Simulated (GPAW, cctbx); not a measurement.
# Reading charge transfer from structure factors

BaAgS2, Cmcm (no. 63), a = 4.4306 Å, b = 20.8115 Å, c = 4.9390 Å, α = 90.00°, β = 90.00°, γ = 90.00°.

| atom | mult. | x | y | z |
| --- | --- | --- | --- | --- |
| Ba1 | 4 | 1/2 | 0.8345 | 3/4 |
| Ag1 | 4 | 1/2 | 0.5664 | 3/4 |
| S1 | 4 | 0 | 0.9489 | 3/4 |
| S2 | 4 | 1/2 | 0.6832 | 3/4 |

The cell comes from substitution in a known structure type and wasn't matched to any measured phase.

Absolute values of the static structure factors of the conventional cell from DFT (PBE, GPAW) against free spherical atoms, in electrons:

| hkl | d (Å) | free atoms | crystal |
| --- | --- | --- | --- |
| 020 | 10.406 | 26.16 | 25.83 |
| 040 | 5.203 | 115.26 | 115.43 |
| 021 | 4.462 | 39.63 | 40.14 |
| 110 | 4.333 | 130.46 | 131.02 |
| 130 | 3.734 | 228.55 | 228.00 |
| 041 | 3.582 | 230.42 | 228.11 |
| 060 | 3.469 | 83.46 | 84.73 |
| 111 | 3.257 | 260.39 | 261.01 |
| 150 | 3.034 | 126.69 | 126.15 |
| 131 | 2.979 | 101.78 | 100.80 |

**Question.** Which way does charge move, and which reflections show it best?

Project each element's phase sum on the total phase. |F| rises if density moves to atoms that scatter in phase and falls if it moves to atoms that scatter against it; the rule is for low angles, since changes of shape take over beyond. Where all elements are in phase the terms compete, and the compactness of the donor's and the acceptor's density matters too.

| hkl | Ba in phase | Ag in phase | S in phase | change (e) | (%) |
| --- | --- | --- | --- | --- | --- |
| 020 | -1.9 | +2.7 | +0.5 | -0.33 | -1.3 |
| 040 | +2.1 | +0.4 | -0.7 | +0.17 | +0.1 |
| 021 | +3.5 | -3.0 | -0.6 | +0.51 | +1.3 |
| 110 | -2.0 | +3.7 | +5.4 | +0.56 | +0.4 |
| 130 | +4.0 | +1.3 | -1.5 | -0.55 | -0.2 |
| 041 | +3.4 | +4.0 | -7.8 | -2.30 | -1.0 |
| 060 | +4.0 | -3.2 | +1.9 | +1.27 | +1.5 |
| 111 | +3.4 | +1.6 | +2.4 | +0.63 | +0.2 |

Low-angle reflections that set elements apart and change by more than 0.05 e: 020, 040, 021, 110, 130, 041 and 060. The signs fit a gain of density on S and a loss on Ba and Ag, apart from 040. The best witness is 060, +1.5 %, where S enters with +1.9. The real-space density agrees: Voronoi charges Ba +0.21, Ag +0.35, S -0.28 e. The shortest bond, Ag–S, has Δρ = +0.06 e/Å³ at its midpoint.

Wall times of the underlying runs (BaAgS2), on shared hosts:

| program | run | level | atoms | k-mesh | cutoff | hardware | wall time |
| --- | --- | --- | --- | --- | --- | --- | --- |
| GPAW | relaxation | PBE | 8 | 4×3×4 | 570 eV | 4 MPI ranks of Intel Xeon Platinum 8375C at 2.90GHz (Ice Lake) | 12 min |
| GPAW | SCF and density | PBE | 8 | 5×4×5 | 450 eV | 4 MPI ranks of Intel Xeon Platinum 8375C at 2.90GHz (Ice Lake) | 60 s |
| cctbx | structure factors | – | – | – | – | 1 thread of Intel Xeon Platinum 8375C at 2.90GHz (Ice Lake) | 0.42 s |

Each time is that of one step. Some steps read the files of earlier runs, which need not all be listed here.
